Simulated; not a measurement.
# A bimetallic surface: Li on Al(100), three quarters in the top layer, both faces

Aim: core-level shifts, shell centres and work function of Li on Al(100), three quarters in the top layer, both faces.

Calculated with an electronic-structure code; DFT, PBE, plane-wave PAW, default files, scalar-relativistic.

This is a report of a sequence of runs, with most program output left out.

## (1) The structure

The cell holds 5 atoms: 5 Al. Its edges and angles: a = 2.857 Å, b = 2.857 Å, c = 22.080 Å, α = 90.0°, β = 90.0°, γ = 90.0°. It derives from Al. Vacuum lies along c.

## (2) The clean face

The clean face is the reference for what the added atoms change.

input.yaml

```yaml
crystal:
  lattice:
    - [2.856711396, 0.0, 0.0]
    - [0.0, 2.856711396, 0.0]
    - [0.0, 0.0, 22.08]
  atoms:
    - { symbol: Al, position: [0.0, 0.0, 0.682971014] }
    - { symbol: Al, position: [0.5, 0.5, 0.591485507] }
    - { symbol: Al, position: [0.0, 0.0, 0.5] }
    - { symbol: Al, position: [0.5, 0.5, 0.408514493] }
    - { symbol: Al, position: [0.0, 0.0, 0.317028986] }
kpoints:
  mp_grid: { grid: [14, 14, 1] }
scf:
  occupations: { method: fermi_dirac, width: 0.05 }
  n_extra_bands: 12
hamiltonian:
  xc: pbe
  pseudopotentials: { kind: paw }
output:
  forces: true
  write_potential: true
  volumetric_format: []
  dos:
    projected: true
    de: 0.05
    e_range: [-30, 12]
    method: { smearing: { sigma: 0.1, scheme: gaussian } }
relax:
  f_tol: 0.03
  max_steps: 50
  constraints: [{ sites: [2] }]
```

Launch:

```bash
dft run input.yaml --threads 4 --pin off --max-ram 12288MiB --backend cpu --events-out ev --progress --plain --runs-dir out
```

Elapsed: 10 s, on 4 threads of Arm Neoverse N1, shared host; peak memory 0.47 GiB; 37 s of CPU time.

Step by step:

| step | energy less that of the first step (eV) | largest force component (eV/Å) |
| --- | --- | --- |
| 1 | 0.0000 | 0.0774 |
| 2 | -0.0054 | 0.0382 |
| 3 | -0.0060 | 0.0130 |

The run keeps the 16 symmetry operations that it works with, so distortions that break them were not tested.

The atoms that moved most (Å):

| atom | dx | dy | dz | length |
| --- | --- | --- | --- | --- |
| Al5 | 0.000 | 0.000 | -0.092 | 0.092 |
| Al1 | 0.000 | 0.000 | 0.092 | 0.092 |
| Al4 | 0.000 | 0.000 | -0.056 | 0.056 |
| Al2 | 0.000 | 0.000 | 0.056 | 0.056 |

The relaxed structure:

```xyz
5
Lattice="2.8567 0.0000 0.0000 0.0000 2.8567 0.0000 0.0000 0.0000 22.0800" Properties=species:S:1:pos:R:3
Al    0.0000    0.0000   15.1720
Al    1.4284    1.4284   13.1157
Al    0.0000    0.0000   11.0400
Al    1.4284    1.4284    8.9643
Al    0.0000    0.0000    6.9080
```

Numbers from this step:

* free energy: -2686.5695 eV
* energy at zero smearing: -2686.5578 eV
* smearing term TS: 0.02327 eV
* Fermi energy: 1.371 eV
* symmetry operations: 16
* zero of energy: Fermi level
* share of occupied states in no projected shell: 0.0147 of the occupied states in the window
* DOS at the Fermi level: 2.991 states/eV/cell
* work function, upper face: 4.291 eV
* work function, lower face: 4.291 eV

The planar mean, electrostatic potential oscillates, so the rows of the table below give means over windows of 2.06 Å about each position, cut where the curve ends. Its maxima inside the range that stand out by 2 % of the span (Å: eV): 7.9: -1.80, 10.0: -1.67, 12.1: -1.67, 14.1: -1.80. Its minima: 6.9: -5.86, 9.0: -6.07, 11.0: -6.11, 13.1: -6.07, 15.2: -5.86.

From the Fermi level. The planar mean, electrostatic potential by z; means over each step:

z (Å), planar mean, electrostatic potential (eV) and a bar from the least value:
```
     1.03       4.29 ##############################
     3.09       4.28 ##############################
     5.15       2.87 #########################
     7.21      -4.31 #
     9.27      -4.47 
    11.33      -4.48 
    13.39      -4.50 
    15.45      -3.50 ###
    17.51       3.94 #############################
    19.57       4.29 ##############################
    21.63       4.29 ##############################
```

The spectra weight each projected shell by its atomic cross section (Dirac–Hartree–Slater) and angular factor, for unpolarised light with the analyser at 60° from the beam. Broadening, on top of any smearing of the DOS itself: a Gaussian of 0.45 eV and a Lorentzian of 0.05 eV plus 0.08 times the binding energy (full widths), Fermi edge at 300 K. Each atom is damped by exp[−depth/(λ cos θ)], θ = 45° from the normal, λ from the universal curve. Curves are cut 10 eV under the photon energy, above any shell that the free atom's threshold puts out of reach, or at the lower edge of the window: 11.2 eV at 21.2 eV, 12.4 eV at 150 eV, 12.4 eV at 250 eV, 12.4 eV at 1486.7 eV and 12.4 eV at 5950 eV. Dipole terms alone, which is rough above 3 keV; no background, satellites or final-state effects.

How the area divides among the shells (%):

| shell | 21.2 eV | 150 eV | 250 eV | 1486.7 eV | 5950 eV |
| --- | --- | --- | --- | --- | --- |
| Al 3s | 56.3 | 44.7 | 51.3 | 82.6 | 94.7 |
| Al 3p | 43.7 | 55.3 | 48.7 | 17.4 | 5.3 |

Cross sections used, in Mb an electron:

| shell | 21.2 eV | 150 eV | 250 eV | 1486.7 eV | 5950 eV |
| --- | --- | --- | --- | --- | --- |
| Al 3s | 0.15 | 0.028 | 0.012 | 3.5e-4 | 1.0e-5 |
| Al 3p | 0.070 | 0.018 | 0.0061 | 4.0e-5 | 3.1e-7 |

At the Fermi level the DOS is 2.99 states/eV a cell, and on the broadened curves Al 3p holds 69 % of the total there.

## (3) Relaxation

System of this step: Li3Al7. The cell holds 20 atoms: 6 Li and 14 Al. Cell: a = 5.713 Å, b = 5.713 Å, c = 22.080 Å, α = 90.0°, β = 90.0°, γ = 90.0°. It derives from Al. How the cell was made: overlayer; added: Li; how: three quarters in the top layer, both faces. Regions: L1, 4 atoms (1 Al and 3 Li); L2, 4 atoms (4 Al); L3, 4 atoms (4 Al); rest, 8 atoms (5 Al and 3 Li). Vacuum lies along c.

The cut or typed positions aren't at rest, and spectra shift with geometry, so the relaxation comes first. 4 atoms are held to stand for the bulk.

input.yaml

```yaml
crystal:
  lattice:
    - [5.713422792, 0.0, 0.0]
    - [0.0, 5.713422792, 0.0]
    - [0.0, 0.0, 22.08]
  atoms:
    - { symbol: Li, position: [0.0, 0.0, 0.682971014] }
    - { symbol: Li, position: [0.5, 0.0, 0.682971014] }
    - { symbol: Li, position: [0.0, 0.5, 0.682971014] }
    - { symbol: Al, position: [0.5, 0.5, 0.682971014] }
    - { symbol: Al, position: [0.25, 0.25, 0.591485507] }
    - { symbol: Al, position: [0.75, 0.25, 0.591485507] }
    - { symbol: Al, position: [0.25, 0.75, 0.591485507] }
    - { symbol: Al, position: [0.75, 0.75, 0.591485507] }
    - { symbol: Al, position: [0.0, 0.0, 0.5] }
    - { symbol: Al, position: [0.5, 0.0, 0.5] }
    - { symbol: Al, position: [0.0, 0.5, 0.5] }
    - { symbol: Al, position: [0.5, 0.5, 0.5] }
    - { symbol: Al, position: [0.25, 0.25, 0.408514493] }
    - { symbol: Al, position: [0.75, 0.25, 0.408514493] }
    - { symbol: Al, position: [0.25, 0.75, 0.408514493] }
    - { symbol: Al, position: [0.75, 0.75, 0.408514493] }
    - { symbol: Li, position: [0.0, 0.0, 0.317028986] }
    - { symbol: Li, position: [0.5, 0.0, 0.317028986] }
    - { symbol: Li, position: [0.0, 0.5, 0.317028986] }
    - { symbol: Al, position: [0.5, 0.5, 0.317028986] }
kpoints:
  mp_grid: { grid: [6, 6, 1] }
scf:
  occupations: { method: fermi_dirac, width: 0.05 }
  n_extra_bands: 16
hamiltonian:
  xc: pbe
  pseudopotentials: { kind: paw }
output:
  forces: true
  write_potential: true
  volumetric_format: []
relax:
  f_tol: 0.03
  max_steps: 45
  constraints: [{ sites: [8, 9, 10, 11] }]
```

It took 39 s on 4 threads; peak memory 1.4 GiB.

Step by step:

| step | energy less that of the first step (eV) | largest force component (eV/Å) |
| --- | --- | --- |
| 1 | 0.0000 | 0.2027 |
| 2 | -0.0620 | 0.0603 |
| 3 | -0.0635 | 0.0056 |

The run keeps the 16 symmetry operations that it works with, so distortions that break them were not tested.

The atoms that moved most (Å):

| atom | dx | dy | dz | length |
| --- | --- | --- | --- | --- |
| Li19 | 0.000 | 0.000 | -0.100 | 0.100 |
| Li18 | 0.000 | 0.000 | -0.100 | 0.100 |
| Li2 | 0.000 | 0.000 | 0.100 | 0.100 |
| Li3 | 0.000 | 0.000 | 0.100 | 0.100 |
| Li1 | 0.000 | 0.000 | -0.076 | 0.076 |
| Li17 | 0.000 | 0.000 | 0.076 | 0.076 |
| Al13 | 0.013 | 0.013 | -0.046 | 0.050 |
| Al14 | -0.013 | 0.013 | -0.046 | 0.050 |

This step gave:

| Property | Result |
| --- | --- |
| free energy | -8751.9604 eV |
| energy at zero smearing | -8751.9191 eV |
| smearing term TS | 0.08252 eV |
| Fermi energy | 0.8799 eV |
| work function, upper face | 3.621 eV |
| work function, lower face | 3.621 eV |

The relaxation ends 3.2 meV an atom lower, with a largest force component of 0.0056 eV/Å on the free atoms. For the work function, upper face, step 2 gave 4.29 eV; this run, with 20 atoms, gives 3.62 eV (-16 %).

## (4) Bands by layer

The main run: bands along the zone's path, each state's share in the top and middle regions, the DOS and the planar potential. The cell holds 4 small cells, so the bands are unfolded.

input.yaml

```yaml
crystal:
  lattice:
    - [5.713422792, 0.0, 0.0]
    - [0.0, 5.713422792, 0.0]
    - [0.0, 0.0, 22.08]
  atoms:
    - { symbol: Li, position: [0.0, 0.0, 0.6795428987] }
    - { symbol: Li, position: [0.5, 0.0, 0.6875201111] }
    - { symbol: Li, position: [0.0, 0.5, 0.6875201111] }
    - { symbol: Al, position: [0.5, 0.5, 0.6824964646] }
    - { symbol: Al, position: [0.2522251104, 0.2522251104, 0.5935817567] }
    - { symbol: Al, position: [0.7477748896, 0.2522251104, 0.5935817567] }
    - { symbol: Al, position: [0.2522251104, 0.7477748896, 0.5935817567] }
    - { symbol: Al, position: [0.7477748896, 0.7477748896, 0.5935817567] }
    - { symbol: Al, position: [0.0, 0.0, 0.5] }
    - { symbol: Al, position: [0.5, 0.0, 0.5] }
    - { symbol: Al, position: [0.0, 0.5, 0.5] }
    - { symbol: Al, position: [0.5, 0.5, 0.5] }
    - { symbol: Al, position: [0.2522251104, 0.2522251104, 0.4064182433] }
    - { symbol: Al, position: [0.7477748896, 0.2522251104, 0.4064182433] }
    - { symbol: Al, position: [0.2522251104, 0.7477748896, 0.4064182433] }
    - { symbol: Al, position: [0.7477748896, 0.7477748896, 0.4064182433] }
    - { symbol: Li, position: [0.0, 0.0, 0.3204571013] }
    - { symbol: Li, position: [0.5, 0.0, 0.3124798889] }
    - { symbol: Li, position: [0.0, 0.5, 0.3124798889] }
    - { symbol: Al, position: [0.5, 0.5, 0.3175035354] }
kpoints:
  mp_grid: { grid: [8, 8, 1] }
scf:
  occupations: { method: fermi_dirac, width: 0.05 }
  n_extra_bands: 21
hamiltonian:
  xc: pbe
  pseudopotentials: { kind: paw }
output:
  forces: true
  write_potential: true
  volumetric_format: []
  dos:
    projected:
      site_lists:
        layer_1: [3, 2, 1, 0]
        layer_2: [4, 5, 6, 7]
        layer_3: [8, 9, 10, 11]
        other_layers: [12, 13, 14, 15, 16, 17, 18, 19]
    de: 0.05
    e_range: [-30, 12]
    method: { smearing: { sigma: 0.15, scheme: gaussian } }
  eigenstates:
    kpoints:
      - [0.0, 0.0, 0.0]
      - [-0.07142857, -0.07142857, 0.0]
      - [-0.14285714, -0.14285714, 0.0]
      - [-0.21428571, -0.21428571, 0.0]
      - [-0.28571429, -0.28571429, 0.0]
      - [-0.35714286, -0.35714286, 0.0]
      # [... 24 more points ...]
      - [0.0, -0.2, 0.0]
      - [0.0, -0.1, 0.0]
    e_range: [-8.0, 4.0]
    unfold:
      supercell_matrix: [[2, 0, 0], [0, 2, 0], [0, 0, 1]]
      layers:
        axis: 3
        edges: [0.135434, 0.429813, 0.429913, 0.570085, 0.570185, 0.868678]
```

Elapsed: 73 s, on 4 threads; peak memory 1.7 GiB; 4.7 min of CPU time.

This step gave:

| Property | Result |
| --- | --- |
| free energy | -8751.9692 eV |
| energy at zero smearing | -8751.9244 eV |
| smearing term TS | 0.08966 eV |
| Fermi energy | 0.8761 eV |
| share of occupied states in no projected shell | 0.0199 of the occupied states in the window |
| DOS at the Fermi level | 10.56 states/eV/cell |

A(k,E), total over k along the path and E. Zero: Fermi level.

Ten even steps from '0' (0.0 eV⁻¹) to '9' (4.7 eV⁻¹), each cell a mean:
```
11531014324246668311400100102414511
67560352150300100002021020231261186
32113640335100000451003302432122513
13356406501233333310202254101126611
75720034140000000101152211022015177
55320061200000000043211000200231755
14024714530000000000100111000122411
43876002012100000024523010133212164
95310430000121012323111434233122039
13033221110013431000021222200210241
32343001222200000000411000001202403
42301000000021001221222101242025054
03000300000000100011032132100350310
00130020000001010000000600123201300
00201003222100101000005022233015000
00002000010121001221120133411250000
00030300000000100001100410004500000
00001020100001000000000212463000000
00002011012100000011003055300000000
00000301100221122310030200000000000
00000000000001110000200100000000000
00000030120000000001003000000000000
```
Columns: k along the path (Å⁻¹) from 0 to 3.75; rows upwards: E (eV) from -7.7 to 3.60.

A(k,E), top over k along the path and E. Zero: Fermi level.

Ten even steps from '_' (0.00 eV⁻¹) to '@' (1.43 eV⁻¹), each cell a mean:
```
..::**==......++==::==::========**--....++__..........__==++..++**::..
##@@##++__==**::..**__..____..____..__--__--..__::__--==..::==....@@##
==::....++****..----++::______..__--**::..__==++..--++==--::::--++..==
::----++##++__**++....--==========--..__--__----##++::__..::::--##..::
%%**##::____--==::--____....__..__..__::..##::--....__--::__..++..%%%%
****==::____##..::__....________..__--==--..::..____::..__::--..++##**
..==__::++**::==**==..____......________::..__......______::::::==....
==::%%****____..__..--::__________..--==**----__..__..------..--..--==
%%==--..__==::________::--..__::--==::--......++--==::--==..--::__==%%
..==__==::..--::::::____..==++==::________--..::::----____::::__::++..
....::::--__..::::::--::________________::....__________..::__--**__..
::..==__..____________..--..__..::----::------..__..--++--..::**__::::
__..______--________________::..____......::::..==--..____==##__....__
______==____--..__________..__..______________##____..::----__..::____
____..__::____--::::--..____......__________==__--::::====__..--______
________::________....::::..____..::::..::--__..====++::....--________
______..__==________________..______..::::____::..______::::__________
____________::__..________..__________________::__..::--..____________
________..__....__::::..____________....____==__--::..________________
__________..__....____::--....::----..____==__..______________________
______________..__________::....________--____..______________________
____________..__::--__________________::____..________________________
```
Columns: k along the path (Å⁻¹) from 0 to 3.75; rows upwards: E (eV) from -7.7 to 3.60.

A(k,E), middle over k along the path and E. Zero: Fermi level.

Ten even steps from '0' (0.00 eV⁻¹) to '9' (2.43 eV⁻¹), each cell a mean:
```
01210002212000003000100000000102200
23250121030300000001010000000080032
11111320324000000320001100100021301
02233204301011111200101111000117200
42610023040000000000020000011004144
22110040300000000041000000100120822
04013612200000000000000000000111400
32565013000000000003211000021101093
95310340000000000002010222111010029
11014210000001110000010111100000111
43451001100000000000400000000001204
53200000000000000000111000111012075
04000100000000000000041011000220410
00110010000000000000000300012102400
00301001111000000000005011111017000
00000000000110000111110011100370000
00030100000000100000000500006600000
00002010000000000000000122694000000
00002000001000000000001077400000000
00000300100110001100010300000000000
00000000000000000000100200000000000
00000040010000000001003000000000000
```
Columns: k along the path (Å⁻¹) from 0 to 3.75; rows upwards: E (eV) from -7.7 to 3.60.

Peaks of A(k,E) at the labelled points: for each region the eleven nearest the zero at most, each over 6 % of that point's highest, less those above the energy where the solved bands run out; weight and spread sum the levels within three half widths or 0.3 eV, so near peaks share levels. Peaks of the spectral function, the first 40 of 95 rows:

| point | weight on | E (eV) | A (1/eV) | weight near the peak | rms spread of levels (eV) |
| --- | --- | --- | --- | --- | --- |
| M | total | -2.74 | 1.021 | 0.185 | 0.082 |
| M | total | -2.08 | 12.05 | 1.885 | 0 |
| M | total | -0.94 | 6.751 | 1.948 | 0.071 |
| M | total | -0.82 | 7.482 | 2.87 | 0.168 |
| M | total | -0.54 | 8.518 | 3.035 | 0.152 |
| M | total | -0.48 | 9.009 | 2.036 | 0.039 |
| M | total | 0.22 | 1.458 | 0.199 | 0 |
| M | total | 0.82 | 6.591 | 0.996 | 0 |
| M | total | 1.14 | 14.66 | 2.58 | 0.019 |
| M | total | 2.04 | 2.036 | 1.254 | 0.082 |
| M | total | 2.2 | 6.504 | 1.219 | 0.068 |
| M | top | -2.74 | 0.337 | 0.069 | 0.089 |
| M | top | -2.08 | 1.951 | 0.304 | 0 |
| M | top | -0.96 | 2.538 | 0.529 | 0.065 |
| M | top | -0.82 | 1.244 | 0.655 | 0.16 |
| M | top | -0.48 | 2.783 | 0.537 | 0.034 |
| M | top | 0.22 | 0.548 | 0.076 | 0 |
| M | top | 0.82 | 2.56 | 0.39 | 0 |
| M | top | 1.14 | 5.151 | 0.898 | 0.018 |
| M | top | 2.04 | 0.732 | 0.501 | 0.082 |
| M | top | 2.2 | 2.659 | 0.485 | 0.064 |
| M | top | 3.08 | 3.957 | 0.643 | 0 |
| M | middle | -2.08 | 8.139 | 1.275 | 0 |
| M | middle | -0.82 | 4.988 | 1.559 | 0.152 |
| M | middle | -0.54 | 4.982 | 1.693 | 0.15 |
| M | middle | 0.84 | 1.468 | 0.652 | 0.139 |
| M | middle | 1.14 | 4.352 | 0.784 | 0.02 |
| M | middle | 2.04 | 0.571 | 0.252 | 0.082 |
| M | middle | 2.2 | 1.186 | 0.25 | 0.079 |
| M | middle | 3.08 | 2.493 | 0.404 | 0 |
| Γ | total | -5.72 | 0.937 | 0.145 | 0.013 |
| Γ | total | -5.08 | 3.09 | 0.496 | 0 |
| Γ | total | -3.78 | 2.497 | 0.389 | 0.003 |
| Γ | total | -2.94 | 3.562 | 0.571 | 0.023 |
| Γ | total | -1.42 | 2.616 | 1.203 | 0.132 |
| Γ | total | -1.14 | 5.176 | 1.216 | 0.135 |
| Γ | total | 0.22 | 1.643 | 0.254 | 0 |
| Γ | total | 1.68 | 4.747 | 1.138 | 0.099 |
| Γ | total | 1.88 | 2.91 | 1.144 | 0.101 |
| Γ | total | 2.76 | 1.303 | 0.191 | 0 |

The DOS has structure finer than the step of the table below, so its rows give means over 1 eV, whole bins alone (the curve runs from -12.1 to 3.48 eV). Peaks (eV: height): total -2.2: 8.42, -0.1: 11.9, 1.3: 10.6, 2.5: 13.4; Al 3p -2.2: 5.97, -0.1: 7.67, 1.3: 5.96, 2.5: 6.99; Al 3s -6.2: 2.33, -4.4: 2.66, -0.1: 2.53, 2.3: 2.44; Li 2s 0.0: 1.02, 1.8: 1.87, 2.4: 1.50, 3.2: 1.91; Li 2p* 2.5: 2.73.

* holds the states left over by the projection beside any projected weight of its own. The DOS by E, zero at the Fermi level; means over each step; values in states/eV/cell:

| E (eV) | total | Al 3p | Al 3s | Li 2s | Li 2p* |
| --- | --- | --- | --- | --- | --- |
| -11 | 0.00250 | 5.3e-4 | 0.00176 | 2.1e-4 | 0 |
| -10 | 1.11 | 0.402 | 0.639 | 0.0637 | 9.7e-4 |
| -9 | 1.65 | 0.867 | 0.708 | 0.0685 | 0.00256 |
| -8 | 3.03 | 1.69 | 1.20 | 0.139 | 0.00668 |
| -7 | 2.94 | 1.76 | 1.07 | 0.0963 | 0.00971 |
| -6 | 4.59 | 2.63 | 1.74 | 0.197 | 0.0211 |
| -5 | 3.75 | 2.27 | 1.35 | 0.108 | 0.0272 |
| -4 | 5.98 | 3.51 | 2.13 | 0.278 | 0.0643 |
| -3 | 5.49 | 3.88 | 1.37 | 0.151 | 0.0871 |
| -2 | 7.49 | 5.39 | 1.49 | 0.437 | 0.173 |
| -1 | 6.89 | 4.72 | 1.40 | 0.483 | 0.282 |
| 0 | 8.61 | 5.48 | 1.80 | 0.797 | 0.545 |
| 1 | 8.11 | 4.41 | 1.60 | 1.22 | 0.879 |
| 2 | 10.4 | 5.02 | 2.10 | 1.49 | 1.81 |

This run's widths, added to any smearing of the DOS itself: Gaussian 0.2 eV, Lorentzian 0.1 eV plus 0.03 an eV of depth. Table of intensity by binding energy, zero at the Fermi level; values in % of the maximum within 13 eV:

| binding energy (eV) | 21.2 eV | 40.8 eV | 100 eV | 1486.7 eV | 8047.8 eV |
| --- | --- | --- | --- | --- | --- |
| -1.0 | 1.52 | 1.64 | 1.67 | 1.78 | 1.65 |
| -0.5 | 3.44 | 3.60 | 3.65 | 3.75 | 3.47 |
| 0.0 | 60.8 | 60.1 | 59.9 | 60.6 | 56.0 |
| 0.5 | 88.5 | 90.4 | 90.8 | 87.4 | 79.2 |
| 1.0 | 57.2 | 63.5 | 66.2 | 62.0 | 55.2 |
| 1.5 | 58.3 | 71.4 | 74.4 | 74.8 | 68.4 |
| 2.0 | 67.7 | 81.5 | 85.1 | 81.9 | 73.6 |
| 2.5 | 55.3 | 67.1 | 71.2 | 69.9 | 63.1 |
| 3.0 | 40.7 | 54.2 | 60.2 | 67.1 | 62.5 |
| 3.5 | 48.0 | 58.8 | 62.5 | 78.9 | 76.2 |
| 4.0 | 59.6 | 67.1 | 67.7 | 94.2 | 93.5 |
| 4.5 | 58.8 | 65.4 | 66.7 | 96.0 | 95.8 |
| 5.0 | 31.8 | 37.7 | 39.8 | 57.1 | 56.7 |
| 5.5 | 36.1 | 43.1 | 45.3 | 66.0 | 65.8 |
| 6.0 | 44.7 | 49.9 | 50.5 | 73.5 | 73.4 |
| 6.5 | 39.8 | 43.4 | 44.0 | 64.1 | 64.0 |
| 7.0 | 28.0 | 31.3 | 32.8 | 48.6 | 48.5 |
| 7.5 | 24.6 | 28.1 | 29.5 | 44.3 | 44.4 |
| 8.0 | 30.4 | 32.0 | 32.5 | 50.2 | 50.7 |
| 8.5 | 28.7 | 28.7 | 28.9 | 46.0 | 46.8 |
| 9.0 | 17.1 | 17.6 | 18.3 | 30.5 | 31.1 |
| 9.5 | 16.1 | 15.8 | 16.1 | 29.0 | 30.1 |
| 10.0 | 15.4 | 13.8 | 13.5 | 26.8 | 28.3 |
| 10.5 | 5.51 | 4.92 | 4.76 | 9.45 | 9.99 |
| 11.0 | 1.76 | 1.69 | 1.68 | 3.02 | 3.14 |
| 11.5 | - | 0.995 | 1.00 | 1.70 | 1.75 |
| 12.0 | - | 0.701 | 0.709 | 1.17 | 1.19 |

(Continued in part 2 of 3.)

[Logs are printed without paths, hosts, clocks, repeated set-up lines and the standing remarks that a program may print on its own settings, such as how far it seeks lower states.]

[Hosts, paths, dates, database ids (printed as entryN), source tags and the programs' standing remarks are cut or masked in the printed files.]

[Maps of the electrostatic potential energy from the program leave out the sawtooth potential of an applied field or a dipole correction, so their vacuum need not be flat; work functions include it.]
